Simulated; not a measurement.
# Li2S/CaF2: short-period superlattices, part 2 of 5

Aim: gap, minibands and decay constants of Li2S/CaF2 superlattices of several periods. The crystals are Li2S fluorite(111) and CaF2 fluorite(111), on a common net of side 3.967 Å (-1.8 % and +1.8 % against typed lattice constants near PBE's). Layer spacings come from each crystal relaxed along the normal on that net, and the joins take bond lengths estimated from both crystals. The stacks are then relaxed. The first steps treat the bulk crystals alone. LDA has lattice constants of its own, so the true strain differs.

LDA DFT, plane waves, PAW files (the session's first sound run).

So far, gap on path (eV): step 3 (band edges, strain -0.0175, crystal Li2S fluorite(111)) 3.10.

## Step 4: Relaxing along the normal, strain 0.0182, crystal CaF2 fluorite(111)

System of this step: CaF2. The structure is trigonal, space group R-3m (No. 166). Conventional cell: a = 3.967 Å, b = 3.967 Å, c = 9.422 Å, α = 90.00°, β = 90.00°, γ = 120.00°. Nearest to F lie 4 Ca at 2.36 to 2.42 Å. Ca has 8 F at 2.36 to 2.42 Å nearest. Farther neighbours and most contacts between anions are not listed.

The crystal is held to the common net and relaxed along the normal.

File input.yaml:

```yaml
crystal:
  lattice:
    - [3.967, 0.0, 0.0]
    - [-1.9835, 3.4355227768, 0.0]
    - [0.0, 0.0, 9.4221318478]
  atoms:
    - { symbol: F, position: [0.0, 0.0, 0.0] }
    - { symbol: Ca, position: [0.3333333333, 0.6666666667, 0.0833333333] }
    - { symbol: F, position: [0.6666666667, 0.3333333333, 0.1666666667] }
    - { symbol: F, position: [0.3333333333, 0.6666666667, 0.3333333333] }
    - { symbol: Ca, position: [0.6666666667, 0.3333333333, 0.4166666667] }
    - { symbol: F, position: [0.0, 0.0, 0.5] }
    - { symbol: F, position: [0.6666666667, 0.3333333333, 0.6666666667] }
    - { symbol: Ca, position: [0.0, 0.0, 0.75] }
    - { symbol: F, position: [0.3333333333, 0.6666666667, 0.8333333333] }
kpoints:
  mp_grid: { grid: [8, 8, 4] }
scf:
  occupations: { method: fixed }
  max_iter: 120
hamiltonian:
  xc: lda
output: {}
relax:
  f_tol: 0.01
  max_steps: 40
  cell: { fix: [a, b, angles] }
```

The run is started by

```sh
> dft run input.yaml --threads 4 --pin off --max-ram 10240MiB --backend cpu --events-out ev --progress --plain --runs-dir out
```

Numbers of over 12 decimals in the logs are rounded to 6 here.

Log:

```text
[...]
Crystal: 9 atoms, lattice volume = 128.412 Å³
Basis set: ecut = 420 eV, 2539 PW (Γ)
Bands: 45, of which v1, the nominal top of the filled ones, is band 36 counted from 1 (35 counted from 0)
Symmetry: 36 space group operations
[...]
k-points: 35 of 256
[...]
SCF iter   1: F=—  HF=-10099.555277 eV  |F-HF|=—  |Δ(HF+E_count)|=         —  Δρ=1.99e-2  dr2=3.73e-1  ethr=1.77e-3  ⟨swp⟩=5.1  Hψ=5704  notcnv=0  defer=221
[...]
SCF iter   7: F=-10099.449653 eV  HF=-10099.449653 eV  |F-HF|=8.35e-10  |Δ(HF+E_count)|=   1.27e-7  Δρ=1.17e-6  dr2=9.81e-10  ethr=1.39e-10  ⟨swp⟩=4.0  Hψ=4369  notcnv=0
SCF 1 converged in 7 iterations: F = -10099.449653 eV  dr2 = 9.81e-10
[...]
relax step   1: F+E_penalty+E_count = -10099.44965258 eV  Δ(F+E_penalty+E_count) = +0.000e0 eV  max|allowed force component| = 3.463e-2 eV/Å  Δτ_max = 0.0000 Å  P = -9.441 GPa  Ω = 128.412 Å³  fix = [a, b, alpha, beta, gamma]  reactions: a -10.005, b -10.005 GPa  (7 SCF iters, dr2 threshold 1.00e-7 eV, accepted)
Crystal: 9 atoms, lattice volume = 122.143 Å³
Basis set: ecut = 420 eV, 2405 PW (Γ)
[...]
SCF iter   6: F=-10099.683602 eV  HF=-10099.683601 eV  |F-HF|=2.45e-7  |Δ(HF+E_count)|=   5.71e-6  Δρ=1.36e-5  dr2=2.57e-7  ethr=1.25e-9  ⟨swp⟩=3.0  Hψ=5465  notcnv=0
SCF 2 converged in 6 iterations: F = -10099.683602 eV  dr2 = 2.57e-7
relax step   2: F+E_penalty+E_count = -10099.68360160 eV  Δ(F+E_penalty+E_count) = -2.339e-1 eV  max|allowed force component| = 1.283e-1 eV/Å  Δτ_max = 0.0583 Å  P = -5.990 GPa  Ω = 122.143 Å³  energy of the carried Pulay correction = +3.147e-2 eV  fix = [a, b, alpha, beta, gamma]  reactions: a -7.541, b -7.541 GPa  (6 SCF iters, dr2 threshold 9.00e-7 eV, accepted)
Crystal: 9 atoms, lattice volume = 119.846 Å³
Basis set: ecut = 420 eV, 2369 PW (Γ)
[...]
SCF iter   6: F=-10099.713437 eV  HF=-10099.713437 eV  |F-HF|=3.14e-8  |Δ(HF+E_count)|=   9.26e-7  Δρ=5.99e-6  dr2=3.79e-8  ethr=1.25e-9  ⟨swp⟩=3.4  Hψ=4112  notcnv=0
SCF 3 converged in 6 iterations: F = -10099.713437 eV  dr2 = 3.79e-8
relax step   3: F+E_penalty+E_count = -10099.71343664 eV  Δ(F+E_penalty+E_count) = -2.984e-2 eV  max|allowed force component| = 4.139e-2 eV/Å  Δτ_max = 0.0079 Å  P = -4.161 GPa  Ω = 119.846 Å³  energy of the carried Pulay correction = +4.339e-2 eV  fix = [a, b, alpha, beta, gamma]  reactions: a -6.668, b -6.668 GPa  (6 SCF iters, dr2 threshold 9.00e-7 eV, accepted)
[...]
relax step   4: F+E_penalty+E_count = -10099.71218339 eV  Δ(F+E_penalty+E_count) = +1.253e-3 eV  max|allowed force component| = 4.114e-3 eV/Å  Δτ_max = 0.0022 Å  P = -4.608 GPa  Ω = 120.360 Å³  energy of the carried Pulay correction = +4.070e-2 eV  fix = [a, b, alpha, beta, gamma]  reactions: a -6.867, b -6.867 GPa  (5 SCF iters, dr2 threshold 9.00e-7 eV, accepted)
[...]
relax step   5: F+E_penalty+E_count = -10099.71246110 eV  Δ(F+E_penalty+E_count) = -2.777e-4 eV  max|allowed force component| = 9.759e-5 eV/Å  Δτ_max = 0.0002 Å  P = -4.566 GPa  Ω = 120.310 Å³  energy of the carried Pulay correction = +4.097e-2 eV  fix = [a, b, alpha, beta, gamma]  reactions: a -6.848, b -6.848 GPa  (4 SCF iters, dr2 threshold 2.03e-8 eV, accepted)
[...]
relax step   6: F+E_penalty+E_count = -10099.69001881 eV  Δ(F+E_penalty+E_count) = +2.244e-2 eV  max|allowed force component| = 4.610e-4 eV/Å  Δτ_max = 0.0000 Å  P = -4.951 GPa  Ω = 120.310 Å³  fix = [a, b, alpha, beta, gamma]  reactions: a -7.111, b -7.111 GPa  stress off target by 6.32e-1 GPa on what of the cell is left free  SCF on the basis re-selected at this cell (its energy is not comparable with the rows above)  (6 SCF iters)
[...]
relax step   7: F+E_penalty+E_count = -10099.69369202 eV  Δ(F+E_penalty+E_count) = -3.673e-3 eV  max|allowed force component| = 2.475e-3 eV/Å  Δτ_max = 0.0040 Å  P = -4.574 GPa  Ω = 119.793 Å³  energy of the carried Pulay correction = +2.675e-3 eV  fix = [a, b, alpha, beta, gamma]  reactions: a -6.874, b -6.874 GPa  (5 SCF iters, dr2 threshold 9.00e-7 eV, accepted)
[...]
SCF iter   5: F=-10099.690890 eV  HF=-10099.690890 eV  |F-HF|=1.82e-11  |Δ(HF+E_count)|=   1.28e-9  Δρ=1.94e-7  dr2=4.74e-11  ethr=1.00e-12  ⟨swp⟩=3.0  Hψ=5873  notcnv=0
SCF 8 converged in 5 iterations: F = -10099.690890 eV  dr2 = 4.74e-11
relax step   8: F+E_penalty+E_count = -10099.69088955 eV  Δ(F+E_penalty+E_count) = +2.802e-3 eV  max|allowed force component| = 2.424e-3 eV/Å  Δτ_max = 0.0000 Å  P = -4.601 GPa  Ω = 119.793 Å³  fix = [a, b, alpha, beta, gamma]  reactions: a -6.886, b -6.886 GPa  stress off target by 3.20e-2 GPa on what of the cell is left free  SCF on the basis re-selected at this cell (its energy is not comparable with the rows above)  (5 SCF iters)
[...]
SCF converged after 5 iterations
Free energy (F): -10099.690890 eV
[...]
Internal energy: -10099.690890 eV  (E = F + TS)
E sigma→0 (E₀):  -10099.690890 eV
Fermi energy:    3.076386 eV
[...]
--- Forces (eV/Å), atoms counted from 1 ---
  atom   1  F     -0.00000000    -0.00000000     0.00242360
  atom   2  Ca     0.00000000     0.00000000     0.00000000
  atom   3  F      0.00000000     0.00000000    -0.00242360
  atom   4  F     -0.00000000    -0.00000000     0.00242360
  atom   5  Ca    -0.00000000     0.00000000     0.00000000
  atom   6  F     -0.00000000     0.00000000    -0.00242360
  atom   7  F     -0.00000000    -0.00000000     0.00242360
  atom   8  Ca    -0.00000000     0.00000000     0.00000000
  atom   9  F      0.00000000     0.00000000    -0.00242360
  max |Σ_I F_I| component: 2.00e-17 eV/Å
--- Stress (GPa, compression-positive) ---
       -6.885616      -0.000000       0.000000
        0.000000      -6.885616       0.000000
        0.000000       0.000000      -0.032010
  P = ⅓ Tr σ = -4.6011 GPa (-46.011 kbar)
--- Relaxed structure (6 steps of the walk, 6 accepted, 2 SCFs on fresh bases) ---
[...]
cell:  # Å, volume = 119.7929 Å³
    - [3.967000, 0, 0]
    - [-1.983500, 3.435523, 0]
    - [0, 0, 8.789743]
  atoms:
    - { symbol: F, position: [1.0506981362903998e-18, 0, 0.00597685] }
    - { symbol: Ca, position: [0.333333, 0.666667, 0.083333] }
    - { symbol: F, position: [0.666667, 0.333333, 0.160690] }
    - { symbol: F, position: [0.333333, 0.666667, 0.339310] }
    - { symbol: Ca, position: [0.666667, 0.333333, 0.416667] }
    - { symbol: F, position: [-1.0506981362904004e-18, 0, 0.494023] }
    - { symbol: F, position: [0.666667, 0.333333, 0.672644] }
    - { symbol: Ca, position: [0, 0, 0.750000] }
    - { symbol: F, position: [0.333333, 0.666667, 0.827356] }
```

The job ended after 5.6 s (4 threads of AMD EPYC 9R45, shared host; peak memory 0.57 GiB; 21 s of CPU time).

The steps of the relaxation:

```csv
step,energy less that of the first step (eV),largest force component (eV/Å),pressure (GPa),volume (Å³)
1,0.0000,0.0346,-9.44,128.41
2,-0.2339,0.1283,-5.99,122.14
3,-0.2638,0.0414,-4.16,119.85
4,-0.2625,0.0041,-4.61,120.36
5,-0.2628,0.0001,-4.57,120.31
6*,-0.2404,0.0005,-4.95,120.31
7,-0.2440,0.0025,-4.57,119.79
8*,-0.2412,0.0024,-4.60,119.79
```

Relaxation steps marked * repeat the geometry before them on a plane-wave basis chosen anew for their cell, so energy and pressure can jump there.

The run keeps the 36 symmetry operations that it works with, so distortions that break them were not tested.

```csv
"conventional cell, symmetrised",before,after,change
a (Å),3.967,3.967,-0.0 %
b (Å),3.967,3.967,-0.0 %
c (Å),9.422,8.790,-6.7 %
volume (Å³/atom),14.27,13.31,-6.7 %
```

The atoms that moved most (Å, as changes of fractional coordinates times the final cell):

```csv
atom,dx,dy,dz,length
F4,0.000,0.000,0.053,0.053
F7,0.000,0.000,0.053,0.053
F1,0.000,0.000,0.053,0.053
F3,0.000,0.000,-0.053,0.053
F6,0.000,0.000,-0.053,0.053
F9,0.000,0.000,-0.053,0.053
```

This step gave:

| Item | Value |
| --- | --- |
| free energy | -10099.6909 eV |
| Fermi energy | 3.076 eV |
| pressure | -4.601 GPa |

The relaxation ends with a largest force component of 0.0024 eV/Å.

## Step 5: Band edges, strain 0.0182, crystal CaF2 fluorite(111)

The band edges of the next crystal.

File input.yaml:

```yaml
crystal:
  lattice:
    - [3.967, 0.0, 0.0]
    - [-1.9835, 3.4355227768, 0.0]
    - [0.0, 0.0, 8.789743291]
  atoms:
    - { symbol: F, position: [0.0, 0.0, 0.0059768453] }
    - { symbol: Ca, position: [0.3333333333, 0.6666666667, 0.0833333333] }
    - { symbol: F, position: [0.6666666667, 0.3333333333, 0.1606898214] }
    - { symbol: F, position: [0.3333333333, 0.6666666667, 0.3393101786] }
    - { symbol: Ca, position: [0.6666666667, 0.3333333333, 0.4166666667] }
    - { symbol: F, position: [0.0, 0.0, 0.4940231547] }
    - { symbol: F, position: [0.6666666667, 0.3333333333, 0.672643512] }
    - { symbol: Ca, position: [0.0, 0.0, 0.75] }
    - { symbol: F, position: [0.3333333333, 0.6666666667, 0.827356488] }
kpoints:
  mp_grid: { grid: [8, 8, 4] }
  band_path: { path: [VBM, CBM], npoints: 24 }
scf:
  occupations: { method: fixed }
  max_iter: 120
hamiltonian:
  xc: lda
output:
  eigenvalues: true
checkpoint:
  write: CaF2.run
  compress: false
  write_wavefunctions: false
```

Log:

```text
[...]
Crystal: 9 atoms, lattice volume = 119.793 Å³
Basis set: ecut = 420 eV, 2369 PW (Γ)
Bands: 45, of which v1, the nominal top of the filled ones, is band 36 counted from 1 (35 counted from 0)
Symmetry: 36 space group operations
[...]
k-points: 35 of 256
[...]
SCF iter   1: F=—  HF=-10099.793198 eV  |F-HF|=—  |Δ(HF+E_count)|=         —  Δρ=2.02e-2  dr2=3.53e-1  ethr=1.77e-3  ⟨swp⟩=5.0  Hψ=5624  notcnv=0  defer=223
[...]
SCF iter   7: F=-10099.690890 eV  HF=-10099.690890 eV  |F-HF|=6.60e-10  |Δ(HF+E_count)|=   4.99e-8  Δρ=1.80e-6  dr2=2.15e-9  ethr=1.39e-10  ⟨swp⟩=12.7  Hψ=7378  notcnv=0
SCF 1 converged in 7 iterations: F = -10099.690890 eV  dr2 = 2.15e-9
[...]
SCF converged after 7 iterations
Free energy (F): -10099.690890 eV
[...]
Internal energy: -10099.690890 eV  (E = F + TS)
E sigma→0 (E₀):  -10099.690890 eV
Fermi energy:    3.076373 eV
[...]
--- Band table (eV; the first three rows and the last of 35) ---
  k-point 0: bands = [... 32 lower, 2.4303, 2.7457, 2.8614, 2.8614, 10.1234, 12.1094, 12.1094, 12.1946, ... 5 higher]
  k-point 1: bands = [... 32 lower, 2.5728, 2.6442, 2.8225, 2.8225, 10.3314, 11.5032, 12.2084, 12.2084, ... 5 higher]
  k-point 2: bands = [... 32 lower, 2.7157, 2.7157, 2.7157, 2.7157, 10.8605, 10.8605, 12.2520, 12.2520, ... 5 higher]
  k-point 34: bands = [... 32 lower, 2.7385, 2.7385, 2.8759, 2.8759, 11.3675, 11.3675, 11.5321, 12.8182, ... 5 higher]
```

It took 2.9 s on 4 threads; peak memory 0.53 GiB.

This step gave:

```yaml
gap_on_the_k_mesh: 7.047 eV
gap_on_path: 7.047 eV, by band count; negative where bands overlap
```

Electronic bands along the path, in eV, zero at the Fermi level (highest filled level under fixed occupations); v1 is the highest filled band, c1 the lowest empty one:

```csv
point,v4,v3,v2,v1,c1
VBM,-0.56,-0.51,-0.28,0.00,7.96
halfway,-0.45,-0.36,-0.35,-0.25,8.22
CBM,-0.65,-0.33,-0.21,-0.21,7.05
```

The searched edges give 7.05 eV, as on the mesh.

## Step 6: Relaxation, stack Li2S 9 / CaF2 9, atomic layers of each crystal 9×9

System of this step: Li2S (9) / CaF2 (9). The cell holds 18 atoms: 6 Li, 3 S, 6 F and 3 Ca. Its edges and angles: a = 3.967 Å, b = 3.967 Å, c = 18.399 Å, α = 90.0°, β = 90.0°, γ = 120.0°. Regions: 0: Li2S, 9 atoms (6 Li and 3 S); 1: CaF2, 9 atoms (6 F and 3 Ca). The structure's axis is c.

The stack is relaxed at a fixed cell, since the spacings at the joins were only estimated. The total length stays as laid.

File input.yaml:

```yaml
crystal:
  lattice:
    - [3.967, 0.0, 0.0]
    - [-1.9835, 3.4355227768, 0.0]
    - [0.0, 0.0, 18.3987461226]
  atoms:
    - { symbol: Li, position: [0.0, 0.0, 0.0] }
    - { symbol: S, position: [0.3333333333, 0.6666666667, 0.0432633035] }
    - { symbol: Li, position: [0.6666666667, 0.3333333333, 0.086526607] }
    - { symbol: Li, position: [0.3333333333, 0.6666666667, 0.1740863897] }
    - { symbol: S, position: [0.6666666667, 0.3333333333, 0.2173496932] }
    - { symbol: Li, position: [0.0, 0.0, 0.2606129968] }
    - { symbol: Li, position: [0.6666666667, 0.3333333333, 0.3481727794] }
    - { symbol: S, position: [0.0, 0.0, 0.391436083] }
    - { symbol: Li, position: [0.3333333333, 0.6666666667, 0.4346993865] }
    - { symbol: F, position: [0.0, 0.0, 0.5211508004] }
    - { symbol: Ca, position: [0.3333333333, 0.6666666667, 0.5581067793] }
    - { symbol: F, position: [0.6666666667, 0.3333333333, 0.5950627581] }
    - { symbol: F, position: [0.3333333333, 0.6666666667, 0.6803961322] }
    - { symbol: Ca, position: [0.6666666667, 0.3333333333, 0.717352111] }
    - { symbol: F, position: [0.0, 0.0, 0.7543080898] }
    - { symbol: F, position: [0.6666666667, 0.3333333333, 0.839641464] }
    - { symbol: Ca, position: [0.0, 0.0, 0.8765974428] }
    - { symbol: F, position: [0.3333333333, 0.6666666667, 0.9135534216] }
kpoints:
  mp_grid: { grid: [8, 8, 2] }
scf:
  occupations: { method: fixed }
  max_iter: 120
hamiltonian:
  xc: lda
output:
  eigenvalues: false
  forces: true
relax:
  f_tol: 0.02
  max_steps: 40
```

Log:

```text
Warning: the atoms were moved onto the symmetric positions of the space group found under crystal.symmetry.tolerance 1.0e-5 (fractional; no operation is sought that the atoms, as they stand in a round, miss by more than twice it, and no atom is moved by as much as it), and the run uses the moved positions. Before a round's move an operation carried an atom to 4.45e-5 Å from where it should land, the largest such dist [...]
settings of this run that can trade accuracy for cost: output.eigenvalues: false. Do not mix this run's numbers with those of runs without the same settings; the input reference describes each key
[...]
Crystal: 18 atoms, lattice volume = 250.751 Å³
Basis set: ecut = 420 eV, 4969 PW (Γ)
Bands: 72, of which v1, the nominal top of the filled ones, is band 54 counted from 1 (53 counted from 0)
Symmetry: 12 space group operations
[...]
k-points: 20 of 128
[...]
SCF iter   1: F=—  HF=-13925.745455 eV  |F-HF|=—  |Δ(HF+E_count)|=         —  Δρ=1.62e-2  dr2=7.85e-1  ethr=1.77e-3  ⟨swp⟩=5.5  Hψ=4731  notcnv=0  defer=313
[...]
SCF iter   7: F=-13925.498902 eV  HF=-13925.498901 eV  |F-HF|=7.57e-7  |Δ(HF+E_count)|=   6.77e-7  Δρ=3.31e-5  dr2=2.47e-6  ethr=9.26e-9  ⟨swp⟩=4.0  Hψ=4000  notcnv=0
SCF 1 converged in 7 iterations: F = -13925.498902 eV  dr2 = 2.47e-6
[...]
relax step   1: F+E_penalty+E_count = -13925.49890188 eV  Δ(F+E_penalty+E_count) = +0.000e0 eV  max|allowed force component| = 2.604e0 eV/Å  Δτ_max = 0.0000 Å  (7 SCF iters, dr2 threshold 1.00e-5 eV, accepted)
[...]
SCF iter   6: F=-13927.034961 eV  HF=-13927.034964 eV  |F-HF|=2.58e-6  |Δ(HF+E_count)|=   3.33e-6  Δρ=6.33e-5  dr2=8.53e-6  ethr=9.12e-8  ⟨swp⟩=3.9  Hψ=3735  notcnv=0
SCF 2 converged in 6 iterations: F = -13927.034961 eV  dr2 = 8.53e-6
relax step   2: F+E_penalty+E_count = -13927.03496148 eV  Δ(F+E_penalty+E_count) = -1.536e0 eV  max|allowed force component| = 1.518e0 eV/Å  Δτ_max = 0.1965 Å  (6 SCF iters, dr2 threshold 1.00e-4 eV, accepted)
[...]
SCF iter   6: F=-13927.778510 eV  HF=-13927.778513 eV  |F-HF|=3.07e-6  |Δ(HF+E_count)|=   3.10e-5  Δρ=8.76e-5  dr2=1.31e-5  ethr=9.26e-8  ⟨swp⟩=2.0  Hψ=4120  notcnv=0
SCF 3 converged in 6 iterations: F = -13927.778510 eV  dr2 = 1.31e-5
relax step   3: F+E_penalty+E_count = -13927.77851015 eV  Δ(F+E_penalty+E_count) = -7.435e-1 eV  max|allowed force component| = 6.573e-1 eV/Å  Δτ_max = 0.1949 Å  (6 SCF iters, dr2 threshold 1.00e-4 eV, accepted)
[...]
relax step   4: F+E_penalty+E_count = -13927.97263542 eV  Δ(F+E_penalty+E_count) = -1.941e-1 eV  max|allowed force component| = 1.645e-1 eV/Å  Δτ_max = 0.1948 Å  (6 SCF iters, dr2 threshold 8.11e-5 eV, accepted)
[...]
relax step   5: F+E_penalty+E_count = -13927.98694671 eV  Δ(F+E_penalty+E_count) = -1.431e-2 eV  max|allowed force component| = 7.084e-2 eV/Å  Δτ_max = 0.0636 Å  (6 SCF iters, dr2 threshold 1.70e-6 eV, accepted)
SCF iter   1: F=—  HF=-13927.990996 eV  |F-HF|=—  |Δ(HF+E_count)|=         —  Δρ=1.54e-3  dr2=6.77e-3  ethr=7.26e-5  ⟨swp⟩=3.2  Hψ=2287  notcnv=0  defer=160
[...]
SCF iter   7: F=-13927.988890 eV  HF=-13927.988890 eV  |F-HF|=3.42e-9  |Δ(HF+E_count)|=   2.89e-8  Δρ=1.69e-6  dr2=1.25e-8  ethr=9.26e-11  ⟨swp⟩=4.0  Hψ=3838  notcnv=0
SCF 6 converged in 7 iterations: F = -13927.988890 eV  dr2 = 1.25e-8
relax step   6: F+E_penalty+E_count = -13927.98888973 eV  Δ(F+E_penalty+E_count) = -1.943e-3 eV  max|allowed force component| = 7.376e-3 eV/Å  Δτ_max = 0.0241 Å  (7 SCF iters, accepted)
SCF converged after 7 iterations
Free energy (F): -13927.988890 eV
[...]
Internal energy: -13927.988890 eV  (E = F + TS)
E sigma→0 (E₀):  -13927.988890 eV
Fermi energy:    3.893398 eV
[...]
--- Forces (eV/Å), atoms counted from 1 ---
  atom   1  Li     0.00000000    -0.00000000     0.00187821
  atom   2  S     -0.00000000    -0.00000000    -0.00641549
  atom   3  Li    -0.00000000     0.00000000     0.00224795
  atom   4  Li     0.00000000    -0.00000000     0.00263180
  atom   5  S      0.00000000     0.00000000     0.00000000
  atom   6  Li    -0.00000000     0.00000000    -0.00263180
  atom   7  Li    -0.00000000    -0.00000000    -0.00224795
  atom   8  S      0.00000000     0.00000000     0.00641549
  atom   9  Li     0.00000000     0.00000000    -0.00187821
  atom  10  F      0.00000000    -0.00000000    -0.00697783
  atom  11  Ca    -0.00000000     0.00000000    -0.00308421
  atom  12  F      0.00000000     0.00000000     0.00737649
  atom  13  F      0.00000000    -0.00000000     0.00239045
  atom  14  Ca    -0.00000000     0.00000000     0.00000000
  atom  15  F     -0.00000000     0.00000000    -0.00239045
  atom  16  F     -0.00000000    -0.00000000    -0.00737649
  atom  17  Ca     0.00000000    -0.00000000     0.00308421
  atom  18  F      0.00000000     0.00000000     0.00697783
  max |Σ_I F_I| component: 4.51e-17 eV/Å
--- Relaxed structure (6 steps of the walk, 6 accepted, 0 SCFs on fresh bases) ---
  F+E_penalty+E_count = -13927.98888973 eV   max|allowed force component| = 7.376e-3 eV/Å
  atoms:
    - { symbol: Li, position: [1.175553936924854e-17, 0, 0.034246] }
    - { symbol: S, position: [0.333333, 0.666667, 0.054557] }
    - { symbol: Li, position: [0.666667, 0.333333, 0.093621] }
    - { symbol: Li, position: [0.333333, 0.666667, 0.179724] }
    - { symbol: S, position: [0.666667, 0.333333, 0.217351] }
    - { symbol: Li, position: [-1.9349094044549933e-18, 0, 0.254978] }
    - { symbol: Li, position: [0.666667, 0.333333, 0.341080] }
    - { symbol: S, position: [-3.876584037576744e-18, 0, 0.380144] }
    - { symbol: Li, position: [0.333333, 0.666667, 0.400456] }
    - { symbol: F, position: [6.316222520153188e-18, 0, 0.539549] }
    - { symbol: Ca, position: [0.333333, 0.666667, 0.568379] }
    - { symbol: F, position: [0.666667, 0.333333, 0.599412] }
    - { symbol: F, position: [0.333333, 0.666667, 0.685312] }
    - { symbol: Ca, position: [0.666667, 0.333333, 0.717351] }
    - { symbol: F, position: [-1.6879432498911235e-18, 0, 0.749390] }
    - { symbol: F, position: [0.666667, 0.333333, 0.835290] }
    - { symbol: Ca, position: [-3.52656209211921e-18, 0, 0.866323] }
    - { symbol: F, position: [0.333333, 0.666667, 0.895152] }
[...]
```

The job ended after 8.8 s (4 threads; peak memory 0.9 GiB).

The steps of the relaxation:

```csv
step,energy less that of the first step (eV),largest force component (eV/Å)
1,0.0000,2.6044
2,-1.5361,1.5176
3,-2.2796,0.6573
4,-2.4737,0.1645
5,-2.4880,0.0708
6,-2.4900,0.0074
```

The run keeps the 12 symmetry operations that it works with, so distortions that break them were not tested.

The atoms that moved most (Å):

```csv
atom,dx,dy,dz,length
Li1,0.000,0.000,0.630,0.630
Li9,0.000,0.000,-0.630,0.630
F18,0.000,0.000,-0.339,0.339
F10,0.000,0.000,0.339,0.339
S2,0.000,0.000,0.208,0.208
S8,0.000,0.000,-0.208,0.208
Ca17,0.000,0.000,-0.189,0.189
Ca11,0.000,0.000,0.189,0.189
```

This step gave:

```yaml
free_energy: -13927.9889 eV
fermi_energy: 3.893 eV
```

The largest force component on a free atom ends at 0.0074 eV/Å.

(Continued in part 3 of 5.)

[Logs are printed without paths, hosts, clocks, repeated set-up lines and the standing remarks that a program may print on its own settings, such as how far it seeks lower states.]

[Hosts, paths, dates, database ids (printed as entryN), source tags and the programs' standing remarks are cut or masked in the printed files.]
